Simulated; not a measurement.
## Cu(111) slab, 5 layers: vibrational entropy S against temperature, fitted and tested on a withheld row

System: Cu(111) slab, 5 layers, 5 Cu in the cell. Cell as run: a = 2.491, b = 2.491, c = 40.474 Å, angles 90.0, 90.0, 120.0°, 5 atoms. From the study “Cu(111) slab, 5 layers: phonons and vibrational spectra”.

Method: DFT PBEsol, scalar-relativistic, plane waves, PAW; PAW set soft_1. Settings shared by all rows: cutoff 420 eV, 18×18×1 k-mesh, 3×3×1 q-mesh, Methfessel-Paxton occupations, smearing width 0.2 eV, PAW set soft 1. Values taken over the cell's volume include its vacuum. The program's warnings: eigensolver not converged and symmetry narrowed by fft grid. The q mesh stands for a supercell only 7.5 Å across, so branches between the solved wavevectors are rough. In a sheet or slab the interpolated bending branch near Γ is rough, since the rotational sum rule isn't imposed. A phonon run warned that its eigensolver left some bands unconverged in a pass. The starting cell was built on a prototype and not taken from a measurement. These are harmonic frequencies at zero temperature: anharmonic shifts, linewidths and thermal expansion are left out.

Harmonic thermodynamic functions per atom, from the density of states. Interpolated from a 3×3×1 q mesh, rough between the solved points.

Results; the value marked ? is withheld:

| temperature (K) | vibrational entropy S (J/mol-atom/K) |
| --- | --- |
| 0 | 0.00 |
| 100 | 9.70 |
| 200 | 22.90 |
| 300 | 32.12 |
| 400 | 38.97 |
| 500 | 44.38 |
| 600 | 48.84 |
| 700 | 52.63 |
| 800 | 55.93 |
| 900 | 58.84 |
| 1000 | ? |

Q: What vibrational entropy S should the row at temperature = 1000 K hold? Fit a suitable law to the other rows.

**Law.** At high temperature the harmonic entropy is S = 3R [ln(T/θ₀) + 1] + b/T², with kθ₀ the geometric mean of ħω, so S − 3R ln T is a straight line in 1/T² (3R = 24.943 J/(mol K), T in K). Only rows from 300 K up are used. In symbols, S − 3R ln T = c0 + c1 (10⁴/T²), with vibrational entropy S in J/mol-atom/K.

**Fit.** Least squares on 7 rows: the means are 0.0413953 for 10⁴/T² and -110.629 for S − 3R ln T; the sums about the means are Sxx = 0.00744136 and Sxy = 0.0513891. So c1 = Sxy/Sxx = 6.9059 and c0 = -110.629 − c1 × 0.0413953 = -110.915.

| temperature (K) | 10⁴/T² | S − 3R ln T | computed | fit | computed − fit |
| --- | --- | --- | --- | --- | --- |
| 300 | 0.11111 | -110.1517 | 32.12 | 32.124 | -0.004 |
| 400 | 0.0625 | -110.4775 | 38.97 | 38.964 | 0.006 |
| 500 | 0.04 | -110.6335 | 44.38 | 44.375 | 0.005 |
| 600 | 0.027778 | -110.7212 | 48.84 | 48.838 | 0.002 |
| 700 | 0.020408 | -110.7762 | 52.63 | 52.632 | -0.002 |
| 800 | 0.015625 | -110.8069 | 55.93 | 55.930 | 0.000 |
| 900 | 0.012346 | -110.8349 | 58.84 | 58.845 | -0.005 |

The intercept is 3R (1 − ln θ₀), so θ₀ = exp(1 − c0/3R) = 232 K, or 161 cm⁻¹.

**Prediction.** At temperature = 1000 K, 10⁴/T² = 0.01, the fit gives S − 3R ln T = -110.8459, so the law predicts 61.457 J/mol-atom/K. The computed value is 61.46 J/mol-atom/K, within one unit of its last digit of the prediction. The row lies beyond the fitted rows, so this is an extrapolation.

Cost of the run (DFPT phonons, PBEsol, Cu, 5 atoms, k-mesh 18×18×1, cutoff 420 eV, q-mesh 3×3×1): 17 min of wall time on 8 threads of Arm Neoverse V1, shared host.

[Hosts, paths, dates, database ids (printed as entryN), source tags and the programs' standing remarks are cut or masked in the printed files.]
